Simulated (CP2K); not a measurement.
# Near-edge X-ray absorption of carboxyacetaldehyde by TDDFT

Aim: the absorption lines of gas-phase carboxyacetaldehyde (O K edge), atom by atom, and how they depend on functional, basis and the core-level correction.

Method: linear-response TDDFT with core-valence separation, all-electron GAPW, in CP2K 2026.2.

## (1) The starting structure

Bond lengths: O1–C2 1.226 Å, C2–C3 1.495 Å, C3–C4 1.491 Å, C4–O5 1.220 Å, C4–O6 1.347 Å, C2–H7 1.104 Å, C3–H8 1.095 Å, C3–H9 1.095 Å, O6–H10 0.981 Å. Angles: O1–C2–C3 125.1°, O1–C2–H7 120.0°, C3–C2–H7 114.9°, C2–C3–C4 114.0°, C2–C3–H8 109.0°, C2–C3–H9 108.6°, C4–C3–H8 109.8°, C4–C3–H9 108.3°, H8–C3–H9 107.0°, C3–C4–O5 126.1°, C3–C4–O6 113.0°, O5–C4–O6 120.8°, C4–O6–H10 104.1°.

## (2) Geometry

The start structure is a rough guess, built from the bonding pattern.

The input, run.inp:

```
&GLOBAL
  PROJECT mol
  RUN_TYPE GEO_OPT
  PRINT_LEVEL LOW
  PREFERRED_DIAG_LIBRARY SCALAPACK
&END GLOBAL
&MOTION
  &GEO_OPT
    OPTIMIZER BFGS
    MAX_ITER 60
    MAX_FORCE 6.0E-4
    MAX_DR 6.0E-3
    RMS_DR 3.0E-3
  &END GEO_OPT
&END MOTION
&FORCE_EVAL
  &DFT
    BASIS_SET_FILE_NAME BASIS_MOLOPT_UZH
    POTENTIAL_FILE_NAME POTENTIAL_UZH
    CHARGE 0
    &MGRID
      CUTOFF 320
      REL_CUTOFF 40
    &END MGRID
    &SCF
      EPS_SCF 1.0E-6
      MAX_SCF 60
    &END SCF
    &XC
      &XC_FUNCTIONAL PBE
      &END XC_FUNCTIONAL
    &END XC
  &END DFT
  &SUBSYS
    &CELL
      ABC 12 12 12
      PERIODIC XYZ
    &END CELL
    &TOPOLOGY
      &CENTER_COORDINATES
      &END CENTER_COORDINATES
    &END TOPOLOGY
    &COORD
      O    -1.216700    1.234400   -1.149900
      C    -1.427100    0.490100   -0.198500
      C    -0.399300   -0.373000    0.460700
      C     0.931100   -0.351300   -0.212200
      O     1.296200   -1.093800   -1.108700
      O     1.754600    0.594600    0.278800
      H    -2.435700    0.433000    0.245700
      H    -0.291800   -0.063300    1.505200
      H    -0.763400   -1.405600    0.468000
      H     2.552200    0.534900   -0.289100
    &END COORD
    &KIND O
      BASIS_SET TZV2P-MOLOPT-PBE-GTH-q6
      POTENTIAL GTH-PBE-q6
    &END KIND
    &KIND C
      BASIS_SET TZV2P-MOLOPT-PBE-GTH-q4
      POTENTIAL GTH-PBE-q4
    &END KIND
    &KIND H
      BASIS_SET TZV2P-MOLOPT-PBE-GTH-q1
      POTENTIAL GTH-PBE-q1
    &END KIND
  &END SUBSYS
&END FORCE_EVAL
```

Run with:

```sh
$ OMP_NUM_THREADS=2 cp2k.psmp -i run.inp -o run.out
```

Numbers of over 12 decimals in the logs are rounded to 6 here.

The program printed:

```text
 [... set-up and first SCF ...]
    17 DIIS/Diag.  0.14E-05    1.2     0.00000068       -67.5109686276 -5.78E-12
  *** SCF run converged in    17 steps ***
  Electronic density on regular grids:        -34.0000000156       -0.0000000156
  Core density on regular grids:               33.9999999984       -0.0000000016
  Total charge density on r-space grids:       -0.0000000172
  Total charge density g-space grids:          -0.0000000172
  Overlap energy of the core charge distribution:               1.50506e-06
[...]
Total charge density on r-space grids:        0.0000001030
  Total charge density g-space grids:           0.0000001030
  Overlap energy of the core charge distribution:               1.47313e-06
  Self energy of the core charge distribution:               -170.245365
  Core Hamiltonian energy:                                     49.938166
  Hartree energy:                                              69.887201
  Exchange-correlation energy:                                -17.093519
  Total energy:                                               -67.513516
 ENERGY| Total FORCE_EVAL ( QS ) energy [hartree]            -67.513516
```

Run time: 4.2 min. Hardware: 2 threads of Arm Neoverse V1, shared host; peak memory 1 GiB; 7.1 min of CPU time.

The optimisation converged. Bond lengths (Å): O1–C2 1.215, C2–C3 1.522, C3–C4 1.510, C4–O5 1.216, C4–O6 1.369, O–H 0.980, C–H 1.100 to 1.118.

## (3) O K edge, PBEh(45%), aug-cc-pVDZ

One atom of each bonding pattern is excited: O1 (bonded to C), O5 (bonded to C) and O6 (bonded to C and H).

The input, run.inp:

```
&GLOBAL
  PROJECT mol
  RUN_TYPE ENERGY
  PRINT_LEVEL LOW
  PREFERRED_DIAG_LIBRARY SCALAPACK
&END GLOBAL
&FORCE_EVAL
  &DFT
    BASIS_SET_FILE_NAME EMSL_BASIS_SETS
    POTENTIAL_FILE_NAME POTENTIAL
    AUTO_BASIS RI_XAS MEDIUM
    CHARGE 0
    &MGRID
      CUTOFF 300
      REL_CUTOFF 50
      NGRIDS 5
    &END MGRID
    &QS
      METHOD GAPW
    &END QS
    &POISSON
      PERIODIC NONE
      PSOLVER WAVELET
    &END POISSON
    &SCF
      SCF_GUESS ATOMIC
      EPS_SCF 1.0E-07
      MAX_SCF 60
    &END SCF
    &XC
      &XC_FUNCTIONAL
        &HYB_GGA_XC_PBEH
          _BETA 0.45
        &END HYB_GGA_XC_PBEH
      &END XC_FUNCTIONAL
      &HF
        FRACTION 0.45
        &MEMORY
          MAX_MEMORY 4800
        &END MEMORY
      &END HF
    &END XC
    &XAS_TDP
      &DONOR_STATES
        DEFINE_EXCITED BY_INDEX
        ATOM_LIST 1 5 6
        STATE_TYPES 1s 1s 1s
        N_SEARCH 6
        LOCALIZE
      &END DONOR_STATES
      TAMM_DANCOFF T
      N_EXCITED 30
      GRID O 150 200
      &KERNEL
        RI_REGION 3
        &XC_FUNCTIONAL
          &HYB_GGA_XC_PBEH
            _BETA 0.45
          &END HYB_GGA_XC_PBEH
        &END XC_FUNCTIONAL
        &EXACT_EXCHANGE
          FRACTION 0.45
        &END EXACT_EXCHANGE
      &END KERNEL
    &END XAS_TDP
    &LOCALIZE
    &END LOCALIZE
  &END DFT
  &SUBSYS
    &CELL
      ABC 14 14 14
      PERIODIC NONE
    &END CELL
    &TOPOLOGY
      &CENTER_COORDINATES
      &END CENTER_COORDINATES
    &END TOPOLOGY
    &COORD
      O    -1.225964    1.199770   -1.207470
      C    -1.430977    0.505116   -0.231661
      C    -0.396914   -0.365093    0.469340
      C     0.949842   -0.369080   -0.212678
      O     1.263690   -1.113143   -1.121694
      O     1.791784    0.578238    0.303705
      H    -2.444150    0.456864    0.238013
      H    -0.326393   -0.025014    1.513505
      H    -0.790067   -1.392517    0.484000
      H     2.609150    0.524858   -0.235059
    &END COORD
    &KIND O
      BASIS_SET aug-cc-pVDZ
      POTENTIAL ALL
    &END KIND
    &KIND C
      BASIS_SET aug-cc-pVDZ
      POTENTIAL ALL
    &END KIND
    &KIND H
      BASIS_SET aug-cc-pVDZ
      POTENTIAL ALL
    &END KIND
  &END SUBSYS
&END FORCE_EVAL
```

The program printed:

```text
[banner, memory and clock lines left out]
 [... set-up lines ...]
 [... banner ...]
 TOTAL NUMBERS AND MAXIMUM NUMBERS
  Total number of            - Atomic kinds:                                   3
                             - Atoms:                                         10
                             - Shell sets:                                    68
                             - Shells:                                        74
                             - Primitive Cartesian functions:                130
                             - Cartesian basis functions:                    186
                             - Spherical basis functions:                    174
  Maximum angular momentum of the orbital basis functions:                     2
 SCF PARAMETERS         Density guess:                                    ATOMIC
                        max_scf:                                              60
                        max_scf_history:                                       0
                        max_diis:                                              4
                        eps_scf:                                        1.00E-07
                        eps_scf_history:                                0.00E+00
                        eps_diis:                                       1.00E-01
                        eps_eigval:                                     1.00E-05
                        level_shift [a.u.]:                             0.000000
                        Mixing method:                           DIRECT_P_MIXING
                        No outer SCF
 Extrapolation method: initial_guess
 Number of electrons:                                                         46
 Number of occupied orbitals:                                                 23
 Number of molecular orbitals:                                                23
 Number of orbital functions:                                                174
 Number of independent orbital functions:                                    174
 SCF WAVEFUNCTION OPTIMIZATION
  Step     Update method      Time    Convergence         Total energy    Change
     1 P_Mix/Diag. 0.40E+00   13.2     0.36169187      -343.3723725239 -3.43E+02
     2 P_Mix/Diag. 0.40E+00    3.4     0.22190823      -342.6664540250  7.06E-01
     3 P_Mix/Diag. 0.40E+00    3.5     0.14689635      -342.3616177370  3.05E-01
     4 P_Mix/Diag. 0.40E+00    3.4     0.09658102      -342.2237118558  1.38E-01
     5 DIIS/Diag.  0.72E-02    3.4     0.07598674      -342.1577150122  6.60E-02
     6 DIIS/Diag.  0.87E-02    3.4     0.02481753      -342.0835102069  7.42E-02
     7 DIIS/Diag.  0.22E-01    3.4     0.03943048      -342.0824416857  1.07E-03
     8 DIIS/Diag.  0.94E-03    3.4     0.00422549      -342.0837132930 -1.27E-03
     9 DIIS/Diag.  0.80E-03    3.4     0.00167237      -342.0837163557 -3.06E-06
    10 DIIS/Diag.  0.11E-03    3.4     0.00006433      -342.0837184040 -2.05E-06
    11 DIIS/Diag.  0.11E-03    3.4     0.00006222      -342.0837184157 -1.17E-08
    12 DIIS/Diag.  0.33E-04    3.4     0.00001291      -342.0837184221 -6.41E-09
    13 DIIS/Diag.  0.94E-05    3.4     0.00000987      -342.0837184232 -1.08E-09
    14 DIIS/Diag.  0.89E-05    3.4     0.00000362      -342.0837184234 -1.94E-10
    15 DIIS/Diag.  0.54E-05    3.4     0.00000208      -342.0837184234 -1.45E-11
    16 DIIS/Diag.  0.15E-05    3.4     0.00000055      -342.0837184234 -1.95E-11
    17 DIIS/Diag.  0.60E-06    3.5     0.00000028      -342.0837184234 -1.42E-12
    18 DIIS/Diag.  0.18E-06    3.4     0.00000008      -342.0837184234 -5.68E-14
  *** SCF run converged in    18 steps ***
  Electronic density on regular grids:        -34.8737260852       11.1262739148
  Core density on regular grids:               46.0000000000       -0.0000000000
  Hard and soft densities (Lebedev):         -210.1253832228     -198.9991085461
  Total Rho_soft + Rho1_hard - Rho1_soft      -46.0000007619
  Total charge density (r-space):              -0.0000007619
  Total Rho_soft + Rho0_soft (g-space):        -0.0000008510
  Overlap energy of the core charge distribution:               5.27763e-06
  Self energy of the core charge distribution:               -311.710496
  Core Hamiltonian energy:                                    -39.702695
  Hartree energy:                                             101.319561
  Exchange-correlation energy:                                -10.416054
  Hartree-Fock Exchange energy:                               -18.707124
  GAPW| Exc from hard and soft atomic rho1:                   -13.970969
  GAPW| local Eh = 1 center integrals:                        -48.895947
  Total energy:                                              -342.083718
  !===========================================================================!
  !                              XAS TDP                                      !
  !    Starting TDDFPT driven X-rays absorption spectroscopy calculations     !
  !===========================================================================!
  # Create and initialize the XAS_TDP environment
 LOCALIZE| The spread relative to a set of orbitals is computed
 LOCALIZE| Orbitals to be localized: Those with index between          1 and        6
 LOCALIZE| Spread defined by the Berry phase operator
 LOCALIZE| Optimal unitary transformation generated by Jacobi algorithm
  XAS_TDP| Reference calculation: Restricted Closed-Shell Kohn-Sham
  XAS_TDP| Tamm-Dancoff Approximation (TDA): On
  XAS_TDP| Transition Dipole Representation: VELOCITY
  XAS_TDP| EPS_PGF_XAS: 1.0E-05 (= EPS_PGF_ORB)
  XAS_TDP| EPS_FILTER: 1.0E-10
  XAS_TDP| Radial Grid(s) Info: Kind,  na,  nr
                                   O, 150, 200
  XAS_TDP| RI Region's Radius:  3.00 Ang
  XAS_TDP| XC Kernel Functional(s) used for the kernel:
 [... set-up lines ...]
  XAS_TDP| Exact Exchange Kernel: Yes
  EXACT_EXCHANGE| Scale: 0.450
  EXACT_EXCHANGE| Potential : Coulomb
  EXACT_EXCHANGE| EPS_SCREENING: 1.0E-08
  XAS_TDP| Overlap matrix occupation:  1.00
  # Localizing core orbitals for better identification
    Spread Functional     sum_in -w_i ln(|z_in|^2)    sum_in w_i(1-|z_in|^2)
                          sum_in w_i(1-|z_in|^2)/n
    Initial Spread (Berry) :                 0.4557856762        0.4554318935
                                             0.0759053156
    Localization by iterative Jacobi rotation
    Localization  for spin   1 converged in      2 iterations
    Spread Functional     sum_in -w_i ln(|z_in|^2)    sum_in w_i(1-|z_in|^2)
                          sum_in w_i(1-|z_in|^2)/n
    Total Spread (Berry) :                   0.4556658580        0.4553122962
                                             0.0758853827
  # Diagonalize localized MOs wrt the KS matrix in the subspace of each excited
    atom for better donor state identification.
  # Assign the relevant subset of the    6  lowest energy MOs to excited atoms
                    Associated    Associated        Distance to   MO spread (Ang^2)
  Spin  MO index    atom index     atom kind    MO center (Ang)   -w_i ln(|z_ij|^2)
     1         1             6             O          1.159E-04           1.498E-02
     1         2             1             O          1.298E-04           1.498E-02
     1         3             5             O          1.315E-04           1.498E-02
  # Integrating the xc kernel on the atomic grids ...
      Excited atom, natoms in RI_REGION:
                 1                    5
                 5                    6
                 6                    6
  # Computing the RI 3-center Coulomb integrals ...
  # Computing the RI 3-center Exchange integrals for batch    1(/   2) of 2 atoms of kind: O
  # Start of calculations for donor state of type 1s for atom   5 of kind O
    The following localized MO(s) have been associated with the donor state(s)
    based on the overlap with the components of a minimal STO basis:
                                             Spin   MO index     overlap(sum)
                                                1          3          0.99586
    The next best overlap for spin 1 is 0.00000 for MO with index    1
    Mulliken population analysis retricted to the associated MO(s) yields:
                                                  Spin  MO index     charge
                                                     1         3      0.996
    Calculations done:
    First singlet XAS excitation energy (eV):                527.371041
  # Start of calculations for donor state of type 1s for atom   6 of kind O
    The following localized MO(s) have been associated with the donor state(s)
    based on the overlap with the components of a minimal STO basis:
                                             Spin   MO index     overlap(sum)
                                                1          1          0.99660
    The next best overlap for spin 1 is 0.00000 for MO with index    1
    Mulliken population analysis retricted to the associated MO(s) yields:
                                                  Spin  MO index     charge
                                                     1         1      0.997
    Calculations done:
    First singlet XAS excitation energy (eV):                530.710205
  # Computing the RI 3-center Exchange integrals for batch    2(/   2) of 1 atoms of kind: O
  # Start of calculations for donor state of type 1s for atom   1 of kind O
    The following localized MO(s) have been associated with the donor state(s)
    based on the overlap with the components of a minimal STO basis:
                                             Spin   MO index     overlap(sum)
                                                1          2          0.99625
    The next best overlap for spin 1 is 0.00000 for MO with index    1
    Mulliken population analysis retricted to the associated MO(s) yields:
                                                  Spin  MO index     charge
                                                     1         2      0.996
    Calculations done:
    First singlet XAS excitation energy (eV):                526.444362
  !===========================================================================!
  !     End of TDDFPT driven X-rays absorption spectroscopy calculations      !
  !===========================================================================!
 ENERGY| Total FORCE_EVAL ( QS ) energy [hartree]           -342.083718
```

Run time: 85 s. Hardware: 2 threads; peak memory 2 GiB.

174 basis functions. The leading line of an atom is its first one with 35 % of the strongest within 2.5 eV of its lowest line over the strength cut. The first lines with a strength over 0.0015, states within 0.01 eV together:

```tsv
atom	energy (eV)	states	strength, one atom
O1 (bonded to C)	526.44	1	0.0472
	532.84	1	0.0016
	533.21	1	0.0022
	534.10	1	0.0023
	534.22	1	0.0020
	534.85	1	0.0044
	535.29	1	0.0026
O5 (bonded to C)	527.37	1	0.0399
	531.33	1	0.0016
	532.02	1	0.0027
	533.87	1	0.0033
	534.21	1	0.0023
	534.42	1	0.0037
	534.47	1	0.0017
O6 (bonded to C and H)	530.71	1	0.0166
	531.53	1	0.0205
	533.29	1	0.0052
	534.00	1	0.0102
	534.13	1	0.0033
	534.35	1	0.0097
	534.75	1	0.0030
```

On this uncorrected scale the thresholds (GW2X ionisation energy less its shift, from the run below) lie at O1 533.7, O5 533.2 and O6 534.8 eV; lines above them are discretised continuum.

Broadened with Gaussians of full width 0.5 eV, alike atoms added (oscillator strength per eV; rows of zeros left out):

```tsv
E (eV)	sum	O1	O5	O6
526.00	0.010	0.010	0.000	0.000
526.25	0.058	0.058	0.000	0.000
526.50	0.085	0.085	0.000	0.000
526.75	0.033	0.032	0.001	0.000
527.00	0.019	0.003	0.016	0.000
527.25	0.064	0.000	0.064	0.000
527.50	0.062	0.000	0.062	0.000
527.75	0.015	0.000	0.015	0.000
528.00	0.001	0.000	0.001	0.000
530.25	0.003	0.000	0.000	0.003
530.50	0.019	0.000	0.000	0.019
530.75	0.031	0.000	0.000	0.031
531.00	0.015	0.000	0.001	0.014
531.25	0.020	0.000	0.003	0.017
531.50	0.041	0.001	0.002	0.038
531.75	0.026	0.001	0.003	0.023
532.00	0.009	0.001	0.005	0.003
532.25	0.005	0.001	0.004	0.000
532.50	0.005	0.002	0.003	0.000
532.75	0.008	0.004	0.004	0.001
533.00	0.013	0.005	0.003	0.004
533.25	0.017	0.005	0.003	0.010
533.50	0.012	0.002	0.003	0.007
533.75	0.021	0.002	0.007	0.012
534.00	0.045	0.007	0.009	0.029
534.25	0.053	0.009	0.012	0.031
534.50	0.040	0.006	0.013	0.021
534.75	0.038	0.009	0.008	0.021
535.00	0.047	0.011	0.007	0.029
535.25	0.043	0.017	0.007	0.019
535.50	0.033	0.018	0.005	0.010
535.75	0.020	0.007	0.005	0.008
536.00	0.020	0.002	0.011	0.007
536.25	0.033	0.003	0.021	0.009
536.50	0.028	0.004	0.016	0.008
536.75	0.022	0.006	0.010	0.006
537.00	0.031	0.011	0.012	0.007
537.25	0.042	0.013	0.010	0.019
537.50	0.042	0.010	0.007	0.025
537.75	0.033	0.015	0.005	0.013
538.00	0.035	0.027	0.006	0.003
538.25	0.037	0.019	0.016	0.002
538.50	0.032	0.009	0.019	0.003
538.75	0.018	0.006	0.009	0.003
```

[end of part 1 of 3]

[Banner, clock and machine lines of the logs are left out without a mark of their own.]

[Logs are printed without paths, hosts, clocks, repeated set-up lines and the standing remarks that a program may print on its own settings, such as how far it seeks lower states.]

[Hosts, paths, dates, database ids (printed as entryN), source tags and the programs' standing remarks are cut or masked in the printed files.]
